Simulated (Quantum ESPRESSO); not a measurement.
# 2H-MoSe2, 1 layer, rectangular cell, stepped through strain along the first axis, part 5 of 7

Aim: how the results for 2H-MoSe2, 1 layer, rectangular cell change with strain along the first axis.

Quantum ESPRESSO 7.5; plane-wave DFT, PBE, GBRV ultrasoft pseudopotentials.

So far. Step 3 (Relaxing the ions, -4 %): The relaxation lowers the energy by 4 meV an atom. Step 6 (Band structure, -4 %): Along this path the valence top lies between Γ and X and the conduction bottom between Γ and X.

**7. Relaxation with pw.x, -3 %**

File m1.relax.in:

```
&control
  prefix = 'm1.relax'
  outdir = './out'
  pseudo_dir = './pseudo'
  nstep = 40
  forc_conv_thr = 0.0003
  calculation = 'relax'
  tstress = .true.
/
&system
  ibrav = 0
  nat = 6
  ntyp = 2
  ecutwfc = 50
  ecutrho = 250
  occupations = 'smearing'
  smearing = 'fd'
  degauss = 0.002
/
&electrons
  conv_thr = 1e-09
  mixing_beta = 0.4
  electron_maxstep = 120
  mixing_mode = 'plain'
/
&ions
/
ATOMIC_SPECIES
  Se  78.9710  se_pbe_v1.uspp.F.UPF
  Mo  95.9500  mo_pbe_v1.uspp.F.UPF
CELL_PARAMETERS angstrom
  3.21877061049000 0.00000000000000 0.00000000000000
  0.00000000000000 5.74748835500000 0.00000000000000
  0.00000000000000 0.00000000000000 18.53106367400000
ATOMIC_POSITIONS crystal
  Se  0.999999999900 0.333334077800 0.409929228600
  Se  0.500000000000 0.833334166800 0.409929240600
  Mo  0.000000000000 -0.000001680600 0.500000000000
  Mo  0.500000000000 0.499998525100 0.500000000000
  Se  0.999999999900 0.333334077800 0.590070771400
  Se  0.500000000000 0.833334166800 0.590070759400
K_POINTS automatic
  10 6 1 0 0 0
```

Launch:

```bash
$ OMP_NUM_THREADS=1 mpirun -n 4 pw.x -nk 4 -in m1.relax.in > m1.relax.out
```

What it wrote:

```text
[banner, memory and clock lines left out]
Program PWSCF v.7.5 starts
[...]
Message from routine setup:
[...]
number of electrons       =        52.00
     number of Kohn-Sham states=           31
     kinetic-energy cutoff     =      50.0000  Ry
     charge density cutoff     =     250.0000  Ry
[...]
number of k points=    24  Fermi-Dirac smearing, width (Ry)=  0.0020
[...]
Dense  grid:   154561 G-vectors     FFT dimensions: (  32,  60, 180)
[...]
negative rho (up, down):  4.498E-03 0.000E+00
     Starting wfcs are   42 randomized atomic wfcs
[...]
negative rho (up, down):  4.651E-03 0.000E+00
[...]
estimated scf accuracy    <       0.46919897 Ry
[...]
negative rho (up, down):  4.502E-03 0.000E+00
[...]
estimated scf accuracy    <       1.02711611 Ry
[...]
negative rho (up, down):  4.500E-03 0.000E+00
[...]
estimated scf accuracy    <       0.01688636 Ry
[...]
negative rho (up, down):  4.559E-03 0.000E+00
[...]
estimated scf accuracy    <       0.04308959 Ry
[...]
negative rho (up, down):  4.573E-03 0.000E+00
[...]
estimated scf accuracy    <       0.00320272 Ry
[...]
negative rho (up, down):  4.569E-03 0.000E+00
[...]
estimated scf accuracy    <       0.01283677 Ry
[...]
negative rho (up, down):  4.574E-03 0.000E+00
[...]
estimated scf accuracy    <       0.00016215 Ry
[...]
negative rho (up, down):  4.579E-03 0.000E+00
[...]
estimated scf accuracy    <       0.00000610 Ry
[...]
negative rho (up, down):  4.583E-03 0.000E+00
[...]
estimated scf accuracy    <       0.00000105 Ry
[...]
negative rho (up, down):  4.586E-03 0.000E+00
[...]
estimated scf accuracy    <       0.00000448 Ry
[...]
negative rho (up, down):  4.588E-03 0.000E+00
[...]
estimated scf accuracy    <       0.00000005 Ry
[...]
negative rho (up, down):  4.589E-03 0.000E+00
[...]
estimated scf accuracy    <       0.00000009 Ry
[...]
negative rho (up, down):  4.589E-03 0.000E+00
[...]
estimated scf accuracy    <          1.1E-09 Ry
[...]
negative rho (up, down):  4.589E-03 0.000E+00
[...]
estimated scf accuracy    <          1.2E-09 Ry
[...]
negative rho (up, down):  4.590E-03 0.000E+00
[...]
the Fermi energy is     1.0043 ev
!    total energy              =    -453.38532253 Ry
     estimated scf accuracy    <          5.3E-12 Ry
     smearing contrib. (-TS)   =      -0.00000000 Ry
     internal energy E=F+TS    =    -453.38532253 Ry
[...]
one-electron contribution =   -1836.72120099 Ry
     hartree contribution      =     921.73940026 Ry
     xc contribution           =    -157.74113331 Ry
     ewald contribution        =     619.33761151 Ry
     convergence has been achieved in  15 iterations
     negative rho (up, down):  4.590E-03 0.000E+00
[...]
Total force =     0.026809     Total SCF correction =     0.000005
[...]
negative rho (up, down):  4.590E-03 0.000E+00
[...]
negative rho (up, down):  4.579E-03 0.000E+00
[...]
negative rho (up, down):  4.583E-03 0.000E+00
[...]
estimated scf accuracy    <       0.00003837 Ry
[...]
negative rho (up, down):  4.586E-03 0.000E+00
[...]
estimated scf accuracy    <       0.00008878 Ry
[...]
negative rho (up, down):  4.589E-03 0.000E+00
[...]
estimated scf accuracy    <       0.00000285 Ry
[...]
negative rho (up, down):  4.590E-03 0.000E+00
[...]
estimated scf accuracy    <       0.00000056 Ry
[...]
negative rho (up, down):  4.590E-03 0.000E+00
[...]
estimated scf accuracy    <       0.00000004 Ry
[...]
negative rho (up, down):  4.590E-03 0.000E+00
[...]
estimated scf accuracy    <       0.00000008 Ry
[...]
negative rho (up, down):  4.590E-03 0.000E+00
[...]
estimated scf accuracy    <          1.1E-09 Ry
[...]
negative rho (up, down):  4.590E-03 0.000E+00
[...]
estimated scf accuracy    <          1.2E-09 Ry
[...]
negative rho (up, down):  4.590E-03 0.000E+00
[...]
the Fermi energy is     0.9906 ev
!    total energy              =    -453.38589088 Ry
     estimated scf accuracy    <          7.3E-11 Ry
     smearing contrib. (-TS)   =      -0.00000000 Ry
     internal energy E=F+TS    =    -453.38589088 Ry
[...]
one-electron contribution =   -1833.76412193 Ry
     hartree contribution      =     920.26957854 Ry
     xc contribution           =    -157.72176871 Ry
     ewald contribution        =     617.83042122 Ry
     convergence has been achieved in   9 iterations
     negative rho (up, down):  4.590E-03 0.000E+00
[...]
Total force =     0.015844     Total SCF correction =     0.000018
[...]
negative rho (up, down):  4.590E-03 0.000E+00
[...]
negative rho (up, down):  4.578E-03 0.000E+00
[...]
negative rho (up, down):  4.582E-03 0.000E+00
[...]
estimated scf accuracy    <       0.00004567 Ry
[...]
negative rho (up, down):  4.586E-03 0.000E+00
[...]
estimated scf accuracy    <       0.00011768 Ry
[...]
negative rho (up, down):  4.589E-03 0.000E+00
[...]
estimated scf accuracy    <       0.00000291 Ry
[...]
negative rho (up, down):  4.590E-03 0.000E+00
[...]
estimated scf accuracy    <       0.00000068 Ry
[...]
negative rho (up, down):  4.590E-03 0.000E+00
[...]
estimated scf accuracy    <       0.00000071 Ry
[...]
negative rho (up, down):  4.590E-03 0.000E+00
[...]
estimated scf accuracy    <       0.00000003 Ry
[...]
negative rho (up, down):  4.590E-03 0.000E+00
[...]
estimated scf accuracy    <       0.00000001 Ry
[...]
negative rho (up, down):  4.590E-03 0.000E+00
[...]
estimated scf accuracy    <          3.4E-10 Ry
[...]
negative rho (up, down):  4.590E-03 0.000E+00
[...]
estimated scf accuracy    <          1.6E-10 Ry
[...]
negative rho (up, down):  4.590E-03 0.000E+00
[...]
the Fermi energy is     0.9740 ev
!    total energy              =    -453.38618557 Ry
     estimated scf accuracy    <          2.5E-11 Ry
     smearing contrib. (-TS)   =      -0.00000000 Ry
     internal energy E=F+TS    =    -453.38618557 Ry
[...]
one-electron contribution =   -1830.41360391 Ry
     hartree contribution      =     918.60429969 Ry
     xc contribution           =    -157.70019188 Ry
     ewald contribution        =     616.12331053 Ry
     convergence has been achieved in  10 iterations
     negative rho (up, down):  4.590E-03 0.000E+00
[...]
Total force =     0.005693     Total SCF correction =     0.000009
[...]
negative rho (up, down):  4.590E-03 0.000E+00
[...]
negative rho (up, down):  4.583E-03 0.000E+00
[...]
negative rho (up, down):  4.585E-03 0.000E+00
[...]
estimated scf accuracy    <       0.00001406 Ry
[...]
negative rho (up, down):  4.587E-03 0.000E+00
[...]
estimated scf accuracy    <       0.00003936 Ry
[...]
negative rho (up, down):  4.588E-03 0.000E+00
[...]
estimated scf accuracy    <       0.00000075 Ry
[...]
negative rho (up, down):  4.589E-03 0.000E+00
[...]
estimated scf accuracy    <       0.00000021 Ry
[...]
negative rho (up, down):  4.589E-03 0.000E+00
[...]
estimated scf accuracy    <       0.00000033 Ry
[...]
negative rho (up, down):  4.589E-03 0.000E+00
[...]
estimated scf accuracy    <          7.2E-09 Ry
[...]
negative rho (up, down):  4.589E-03 0.000E+00
[...]
estimated scf accuracy    <          6.4E-09 Ry
[...]
negative rho (up, down):  4.589E-03 0.000E+00
[...]
estimated scf accuracy    <          9.2E-10 Ry
[...]
negative rho (up, down):  4.589E-03 0.000E+00
[...]
the Fermi energy is     0.9656 ev
!    total energy              =    -453.38623037 Ry
     estimated scf accuracy    <          1.8E-11 Ry
     smearing contrib. (-TS)   =      -0.00000000 Ry
     internal energy E=F+TS    =    -453.38623037 Ry
[...]
one-electron contribution =   -1828.53420127 Ry
     hartree contribution      =     917.67000817 Ry
     xc contribution           =    -157.68825184 Ry
     ewald contribution        =     615.16621456 Ry
     convergence has been achieved in   9 iterations
     negative rho (up, down):  4.589E-03 0.000E+00
[...]
Total force =     0.001812     Total SCF correction =     0.000007
[...]
negative rho (up, down):  4.589E-03 0.000E+00
[...]
negative rho (up, down):  4.587E-03 0.000E+00
[...]
negative rho (up, down):  4.588E-03 0.000E+00
[...]
estimated scf accuracy    <       0.00000025 Ry
[...]
negative rho (up, down):  4.588E-03 0.000E+00
[...]
estimated scf accuracy    <       0.00000047 Ry
[...]
negative rho (up, down):  4.588E-03 0.000E+00
[...]
estimated scf accuracy    <       0.00000003 Ry
[...]
negative rho (up, down):  4.588E-03 0.000E+00
[...]
estimated scf accuracy    <       0.00000001 Ry
[...]
negative rho (up, down):  4.588E-03 0.000E+00
[...]
estimated scf accuracy    <          5.0E-09 Ry
[...]
negative rho (up, down):  4.588E-03 0.000E+00
[...]
estimated scf accuracy    <          2.2E-10 Ry
[...]
negative rho (up, down):  4.588E-03 0.000E+00
[...]
estimated scf accuracy    <          3.8E-11 Ry
[...]
negative rho (up, down):  4.588E-03 0.000E+00
[...]
the Fermi energy is     0.9652 ev
!    total energy              =    -453.38623309 Ry
     estimated scf accuracy    <          1.7E-12 Ry
     smearing contrib. (-TS)   =      -0.00000000 Ry
     internal energy E=F+TS    =    -453.38623309 Ry
[...]
one-electron contribution =   -1828.28765500 Ry
     hartree contribution      =     917.54744151 Ry
     xc contribution           =    -157.68673150 Ry
     ewald contribution        =     615.04071191 Ry
     convergence has been achieved in   8 iterations
     negative rho (up, down):  4.588E-03 0.000E+00
[...]
Total force =     0.000912     Total SCF correction =     0.000002
[...]
negative rho (up, down):  4.588E-03 0.000E+00
[...]
negative rho (up, down):  4.587E-03 0.000E+00
[...]
negative rho (up, down):  4.587E-03 0.000E+00
[...]
estimated scf accuracy    <       0.00000008 Ry
[...]
negative rho (up, down):  4.587E-03 0.000E+00
[...]
estimated scf accuracy    <       0.00000006 Ry
[...]
negative rho (up, down):  4.587E-03 0.000E+00
[...]
estimated scf accuracy    <       0.00000002 Ry
[...]
negative rho (up, down):  4.587E-03 0.000E+00
[...]
estimated scf accuracy    <          1.8E-09 Ry
[...]
negative rho (up, down):  4.587E-03 0.000E+00
[...]
estimated scf accuracy    <          2.6E-09 Ry
[...]
negative rho (up, down):  4.587E-03 0.000E+00
[...]
estimated scf accuracy    <          1.7E-10 Ry
[...]
negative rho (up, down):  4.587E-03 0.000E+00
[...]
estimated scf accuracy    <          6.4E-11 Ry
[...]
negative rho (up, down):  4.587E-03 0.000E+00
[...]
the Fermi energy is     0.9655 ev
!    total energy              =    -453.38623389 Ry
     estimated scf accuracy    <          1.7E-12 Ry
     smearing contrib. (-TS)   =      -0.00000000 Ry
     internal energy E=F+TS    =    -453.38623389 Ry
[...]
one-electron contribution =   -1828.20282605 Ry
     hartree contribution      =     917.50527216 Ry
     xc contribution           =    -157.68623472 Ry
     ewald contribution        =     614.99755472 Ry
     convergence has been achieved in   8 iterations
     negative rho (up, down):  4.587E-03 0.000E+00
[...]
Total force =     0.000077     Total SCF correction =     0.000003
[...]
negative rho (up, down):  4.587E-03 0.000E+00
[...]
```

The job ended after 7.3 min (4 MPI ranks of Arm Neoverse V1, shared host; peak memory 1.2 GiB).

Relaxation path:

```
step  energy less that of the first step (eV)  largest force (eV/Å)
   1                                   0.0000                0.3113
   2                                  -0.0077                0.1936
   3                                  -0.0117                0.0732
   4                                  -0.0124                0.0243
   5                                  -0.0124                0.0133
   6                                  -0.0124                0.0009
```

The atoms that moved most (Å):

```
atom     dx      dy      dz  length
 Se2  0.000  -0.004  -0.017   0.018
 Se6  0.000  -0.004   0.017   0.018
 Se5  0.000  -0.004   0.017   0.018
 Se1  0.000  -0.004  -0.017   0.018
 Mo3  0.000   0.007   0.000   0.007
 Mo4  0.000   0.007   0.000   0.007
```

Final coordinates:

```xyz
6
Lattice="3.2188 0.0000 0.0000 0.0000 5.7475 0.0000 0.0000 0.0000 18.5311" Properties=species:S:1:pos:R:3
Se    3.2188    1.9121    7.5790
Se    1.6094    4.7858    7.5790
Mo    0.0000    0.0074    9.2655
Mo    1.6094    2.8812    9.2655
Se    3.2188    1.9121   10.9521
Se    1.6094    4.7858   10.9521
```

The relaxation lowers the energy by 2 meV an atom.

Numbers from this step:

| Item | Value |
| --- | --- |
| free energy | -6168.6340 eV |
| Fermi energy | 0.9655 eV |

**8. Self-consistent run, -3 %**

File m1.scf.in:

```
&control
  prefix = 'm1.scf'
  outdir = './out'
  pseudo_dir = './pseudo'
  calculation = 'scf'
  tprnfor = .true.
/
&system
  ibrav = 0
  nat = 6
  ntyp = 2
  ecutwfc = 40
  ecutrho = 200
  occupations = 'smearing'
  smearing = 'fd'
  degauss = 0.002
  nbnd = 30
/
&electrons
  conv_thr = 1e-09
  mixing_beta = 0.4
  electron_maxstep = 120
  mixing_mode = 'plain'
/
ATOMIC_SPECIES
  Se  78.9710  se_pbe_v1.uspp.F.UPF
  Mo  95.9500  mo_pbe_v1.uspp.F.UPF
CELL_PARAMETERS angstrom
  3.21877061049000 0.00000000000000 0.00000000000000
  0.00000000000000 5.74748835500000 0.00000000000000
  0.00000000000000 0.00000000000000 18.53106367400000
ATOMIC_POSITIONS crystal
  Se  0.999999999900 0.332685400500 0.408989219300
  Se  0.500000000000 0.832685363600 0.408989200600
  Mo  0.000000000000 0.001295870400 0.500000000000
  Mo  0.500000000000 0.501295935200 0.500000000000
  Se  0.999999999900 0.332685400500 0.591010780700
  Se  0.500000000000 0.832685363600 0.591010799400
K_POINTS automatic
  10 6 1 0 0 0
```

Launch:

```bash
$ OMP_NUM_THREADS=1 mpirun -n 4 pw.x -nk 4 -in m1.scf.in > m1.scf.out
```

What it wrote:

```text
[banner, memory and clock lines left out]
Program PWSCF v.7.5 starts
[...]
Message from routine setup:
[...]
number of electrons       =        52.00
     number of Kohn-Sham states=           30
     kinetic-energy cutoff     =      40.0000  Ry
     charge density cutoff     =     200.0000  Ry
[...]
number of k points=    24  Fermi-Dirac smearing, width (Ry)=  0.0020
[...]
Dense  grid:   110447 G-vectors     FFT dimensions: (  27,  50, 160)
[...]
negative rho (up, down):  4.723E-03 0.000E+00
     Starting wfcs are   42 randomized atomic wfcs
[...]
negative rho (up, down):  4.894E-03 0.000E+00
[...]
estimated scf accuracy    <       0.47678717 Ry
[...]
negative rho (up, down):  4.767E-03 0.000E+00
[...]
estimated scf accuracy    <       1.09193893 Ry
[...]
negative rho (up, down):  4.774E-03 0.000E+00
[...]
estimated scf accuracy    <       0.01854364 Ry
[...]
negative rho (up, down):  4.828E-03 0.000E+00
[...]
estimated scf accuracy    <       0.05408031 Ry
[...]
negative rho (up, down):  4.842E-03 0.000E+00
[...]
estimated scf accuracy    <       0.00390586 Ry
[...]
negative rho (up, down):  4.847E-03 0.000E+00
[...]
estimated scf accuracy    <       0.00889653 Ry
[...]
negative rho (up, down):  4.850E-03 0.000E+00
[...]
estimated scf accuracy    <       0.00027473 Ry
[...]
negative rho (up, down):  4.853E-03 0.000E+00
[...]
estimated scf accuracy    <       0.00001228 Ry
[...]
negative rho (up, down):  4.857E-03 0.000E+00
[...]
estimated scf accuracy    <       0.00003380 Ry
[...]
negative rho (up, down):  4.859E-03 0.000E+00
[...]
estimated scf accuracy    <       0.00001714 Ry
[...]
negative rho (up, down):  4.860E-03 0.000E+00
[...]
estimated scf accuracy    <       0.00000037 Ry
[...]
negative rho (up, down):  4.860E-03 0.000E+00
[...]
estimated scf accuracy    <       0.00000015 Ry
[...]
negative rho (up, down):  4.860E-03 0.000E+00
[...]
estimated scf accuracy    <       0.00000002 Ry
[...]
negative rho (up, down):  4.861E-03 0.000E+00
[...]
estimated scf accuracy    <       0.00000002 Ry
[...]
negative rho (up, down):  4.861E-03 0.000E+00
[...]
estimated scf accuracy    <          4.7E-09 Ry
[...]
negative rho (up, down):  4.861E-03 0.000E+00
[...]
the Fermi energy is     0.9923 ev
!    total energy              =    -453.38410733 Ry
     estimated scf accuracy    <          8.6E-10 Ry
     smearing contrib. (-TS)   =      -0.00000000 Ry
     internal energy E=F+TS    =    -453.38410733 Ry
[...]
one-electron contribution =   -1828.20217914 Ry
     hartree contribution      =     917.50831303 Ry
     xc contribution           =    -157.68779595 Ry
     ewald contribution        =     614.99755473 Ry
     convergence has been achieved in  16 iterations
     negative rho (up, down):  4.861E-03 0.000E+00
[...]
Total force =     0.000135     Total SCF correction =     0.000065
[...]
```

The job ended after 69 s (4 MPI ranks; peak memory 0.86 GiB).

Read from the output:

| Property | Result |
| --- | --- |
| free energy | -6168.6050 eV |
| Fermi energy | 0.9923 eV |
| valence top, on the run's zero | 0.2140 eV |
| conduction bottom, on the run's zero | 1.778 eV |
| gap by band count | 1.564 eV |

(Part 5 of 7 ends here.)

[Logs are printed without paths, hosts, clocks, repeated set-up lines and the standing remarks that a program may print on its own settings, such as how far it seeks lower states.]

[Hosts, paths, dates, database ids (printed as entryN), source tags and the programs' standing remarks are cut or masked in the printed files.]

[Maps of the electrostatic potential energy from the unnamed code leave out the sawtooth potential of an applied field or a dipole correction, so their vacuum need not be flat; planar profiles and work functions include it.]
